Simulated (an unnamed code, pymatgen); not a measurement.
## Powder pattern of Ba₂MgAl₂Sn₂

Space group Immm (no. 71), a = 4.5621 Å, b = 5.0693 Å, c = 20.2661 Å.

```csv
site,atom,x,y,z
4i,Ba,1/2,1/2,0.6769
4i,Sn,1/2,1/2,0.8656
4j,Al,0,1/2,0.9399
2b,Mg,1/2,0,0
```

A made-up structure: cell and coordinates come from a PBE relaxation of a made-up starting structure.

Give the powder pattern for Cu Kα (mean) X-rays, λ = 1.54184 Å, 2θ from 10° to 50° (lines of intensity 0.5 or more; no thermal factor).

| 2θ (°) | d (Å) | I | hkl |
| --- | --- | --- | --- |
| 17.504 | 5.0665 | 55.0 | 004 |
| 18.038 | 4.9177 | 6.6 | 011 |
| 21.921 | 4.0546 | 3.2 | 013 |
| 23.531 | 3.7807 | 3.2 | 103 |
| 26.281 | 3.3911 | 100.0 | 110 |
| 26.387 | 3.3777 | 28.2 | 006 |
| 27.741 | 3.2158 | 63.9 | 112 |
| 28.189 | 3.1657 | 59.0 | 015 |
| 29.479 | 3.0301 | 30.0 | 105 |
| 31.753 | 2.8181 | 75.8 | 114 |
| 35.415 | 2.5346 | 43.8 | 020 |
| 35.715 | 2.5140 | 4.2 | 017 |
| 36.544 | 2.4589 | 3.6 | 022 |
| 36.767 | 2.4445 | 17.8 | 107 |
| 37.585 | 2.3931 | 49.2 | 116 |
| 39.506 | 2.2811 | 32.2 | 200 |
| 39.765 | 2.2668 | 13.8 | 024 |
| 40.537 | 2.2254 | 2.7 | 202 |
| 42.961 | 2.1053 | 1.3 | 123 |
| 43.510 | 2.0800 | 10.7 | 204 |
| 43.746 | 2.0693 | 1.2 | 211 |
| 44.001 | 2.0579 | 5.7 | 019 |
| 44.701 | 2.0273 | 13.4 | 026 |
| 44.717 | 2.0266 | 0.9 | 0 0 10 |
| 44.889 | 2.0192 | 16.9 | 109 |
| 45.633 | 1.9880 | 0.9 | 213 |
| 46.724 | 1.9441 | 16.7 | 125 |
| 48.136 | 1.8904 | 10.8 | 206 |
| 49.236 | 1.8507 | 24.7 | 215 |

The strongest lines are 110 at 26.28°, 114 at 31.75° and 112 at 27.74°. These are simulated lines (pymatgen; kinematic powder X-ray diffraction, neutral independent atoms without anomalous dispersion, Lorentz-polarisation factor of an unpolarised beam without monochromator). The library's third form-factor coefficient of Sn was corrected from 2.118 to 2.78.

Intensity goes as |F|² × multiplicity × Lorentz-polarisation factor, with F = Σ f exp(−B s²) × Σ exp 2πi(hx + ky + lz) over the elements, s = sin θ/λ (f in electrons):

| hkl | s (Å⁻¹) | Ba: f·T × phase sum | Sn: f·T × phase sum | Al: f·T × phase sum | Mg: f·T × phase sum | abs F | m | LP | I |
| --- | --- | --- | --- | --- | --- | --- | --- | --- | --- |
| 110 | 0.147 | 48.05 × (4.00) | 43.48 × (4.00) | 10.12 × (-4.00) | 9.55 × (-2.00) | 306.5 | 4 | 35.8 | 100.0 |
| 112 | 0.155 | 47.52 × (-2.43) | 42.99 × (-0.47) | 9.96 × (-2.91) | 9.42 × (-2.00) | 183.4 | 8 | 32.0 | 63.9 |
| 013 | 0.123 | 49.62 × (-3.93) | 44.95 × (3.28) | 10.66 × (-1.70) | 10.00 × (2.00) | 45.4 | 4 | 52.4 | 3.2 |

For 110, |F| is 72 % of what all atoms in phase would give; for 013 it is 10 %.

Predict the lines for neutrons of λ = 1.909 Å, 5° to 65° (lines of intensity 0.5 or more), with isotropic B of 0.61 Å² (Ba), 0.75 Å² (Sn), 1.34 Å² (Al) and 0.97 Å² (Mg).

```csv
2θ (°),d (Å),I,hkl
10.810,10.1330,5.8,002
21.718,5.0665,15.3,004
22.384,4.9177,8.2,011
24.768,4.4507,2.2,101
27.232,4.0546,1.8,013
29.247,3.7807,1.0,103
32.697,3.3911,18.7,110
32.830,3.3777,18.4,006
34.533,3.2158,99.0,112
35.097,3.1657,65.5,015
36.723,3.0301,5.0,105
39.596,2.8181,100.0,114
44.245,2.5346,58.1,020
45.683,2.4589,0.6,022
45.968,2.4445,43.8,107
47.013,2.3931,27.9,116
49.473,2.2811,47.2,200
49.806,2.2668,6.4,024
51.363,2.2025,1.2,121
53.922,2.1053,0.7,123
54.632,2.0800,5.4,204
54.938,2.0693,2.8,211
56.110,2.0295,1.6,118
56.175,2.0273,13.8,026
56.196,2.0266,1.0,0 0 10
56.421,2.0192,34.2,109
57.387,1.9880,0.8,213
58.808,1.9441,4.4,125
60.654,1.8904,12.1,206
62.097,1.8507,46.0,215
```

The strongest lines are 114 at 39.60°, 112 at 34.53° and 015 at 35.10°. These are simulated lines (pymatgen; kinematic powder neutron diffraction, constant wavelength, bound coherent scattering lengths of natural elements, Lorentz factor 1/(sin² θ cos θ), nuclear scattering alone).

Scattering powers: Ba Z = 56, b = 5.07 fm, Sn Z = 50, b = 6.225 fm, Al Z = 13, b = 3.449 fm and Mg Z = 12, b = 5.375 fm.

Among the lines of one family that both lists hold, without thermal factors and against the in-phase sum, |F| of 107 gains most on going from X-rays to neutrons (I = 17.8 with X-rays, 43.8 with neutrons) and that of 110 loses most (100.0 and 18.7); the two scales and wavelengths differ, so compare d, not 2θ.

What the underlying runs cost (Ba2MgAl2Sn2), all on 4 threads of Intel Xeon Platinum 8375C at 2.90GHz (Ice Lake), shared host:

| program | run | level | atoms | k-mesh | cutoff | wall time |
| --- | --- | --- | --- | --- | --- | --- |
| pymatgen | X-ray powder pattern | – | – | – | – | 1.4 s |
| pymatgen | neutron powder pattern | – | – | – | – | 1.2 s |
| unnamed code | cell relaxation | PBE | 7 | 8×8×8 | 420 eV | 60 s |

[Logs are printed without paths, hosts, clocks, repeated set-up lines and the standing remarks that a program may print on its own settings, such as how far it seeks lower states.]

[A formula made up here can match a known compound.]
